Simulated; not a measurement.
Records of electronic-structure calculations.

### Simulated STM of Ni(100)-(2x1) missing row

The cell holds 7 atoms: 7 Ni. Cell: a = 4.978 Å, b = 2.489 Å, c = 22.280 Å, α = 90.0°, β = 90.0°, γ = 90.0°. Vacuum lies along c.

```xyz
7
Lattice="4.9780 0.0000 0.0000 0.0000 2.4890 0.0000 0.0000 0.0000 22.2800" Properties=species:S:1:pos:R:3
Ni    1.2445    1.2445    8.5000
Ni    3.7335    1.2445    8.5000
Ni    0.0000    0.0000   10.2600
Ni    2.4890    0.0000   10.2600
Ni    1.2837    1.2445   12.0190
Ni    3.6943    1.2445   12.0190
Ni    0.0000    0.0000   13.5814
```

| Property | Result |
| --- | --- |
| method | plane-wave DFT, PBE, built-in PAW; Tersoff-Hamann images (and 1 further level or step) |
| program | unnamed code |
| settings of one run | cutoff 420 eV, 12×24×1 k-mesh, Fermi-Dirac occupations, smearing width 0.05 eV, collinear spin, surface Ni(100)-(2x1) missing row, biases (-0.05, -0.4, -1.2, 0.05, 0.4, 1.2) V, heights (3, 5) Å, starting moments 0.7 0.7 0.7 0.7 0.7 0.7 0.7 μB |
| cost | 4 runs, 10 min in all on 4 threads of Arm Neoverse V2, shared host (the runs of this entry) |
| notes | The run is spin-polarised, with a total moment of 4.96 μB a cell (absolute 5.64). The program’s warnings: xc potential rough in thin density. Windows of 0.1 eV or less hold few states of the mesh, so their images are sensitive to sampling. The in-plane cell was held at the value typed in, not relaxed. |
| work function | 4.45 eV |
| filled states, sample bias -0.05 V, setpoint the mean density at 3 Å | corrugation 0.80 Å, highest over Ni |
| filled states, sample bias -0.05 V, setpoint the mean density at 5 Å | corrugation 0.37 Å, highest over Ni |
| filled states, sample bias -0.4 V, setpoint the mean density at 3 Å | corrugation 0.94 Å, highest over Ni |
| filled states, sample bias -0.4 V, setpoint the mean density at 5 Å | corrugation 0.39 Å, highest over Ni |
| filled states, sample bias -1.2 V, setpoint the mean density at 3 Å | corrugation 0.89 Å, highest over Ni |
| filled states, sample bias -1.2 V, setpoint the mean density at 5 Å | corrugation 0.36 Å, highest 0.8 Å off the nearest upper atom (Ni) |
| empty states, sample bias +0.05 V, setpoint the mean density at 3 Å | corrugation 0.61 Å, highest over Ni |
| empty states, sample bias +0.05 V, setpoint the mean density at 5 Å | corrugation 0.22 Å, highest 1.2 Å off the nearest upper atom (Ni) |
| empty states, sample bias +0.4 V, setpoint the mean density at 3 Å | corrugation 0.71 Å, highest over Ni |
| empty states, sample bias +0.4 V, setpoint the mean density at 5 Å | corrugation 0.29 Å, highest over Ni |
| empty states, sample bias +1.2 V, setpoint the mean density at 3 Å | corrugation 0.77 Å, highest over Ni |
| empty states, sample bias +1.2 V, setpoint the mean density at 5 Å | corrugation 0.29 Å, highest 0.8 Å off the nearest upper atom (Ni) |

The bright spots lie over Ni or, by bias and height, over a point to the side of Ni in the filled states and over Ni or, by bias and height, over a site between the upper atoms or, by bias and height, over a point to the side of Ni in the empty states, with corrugations from 0.22 to 0.94 Å. Between 3 and 5 Å the density falls as exp(−2κz) with κ from 1.03 to 1.20 Å⁻¹, so the current drops by a factor of 7.8 to 11 per ångström.

[Logs are printed without paths, hosts, clocks, repeated set-up lines and the standing remarks that a program may print on its own settings, such as how far it seeks lower states.]

[Hosts, paths, dates, database ids (printed as entryN), source tags and the programs' standing remarks are cut or masked in the printed files.]
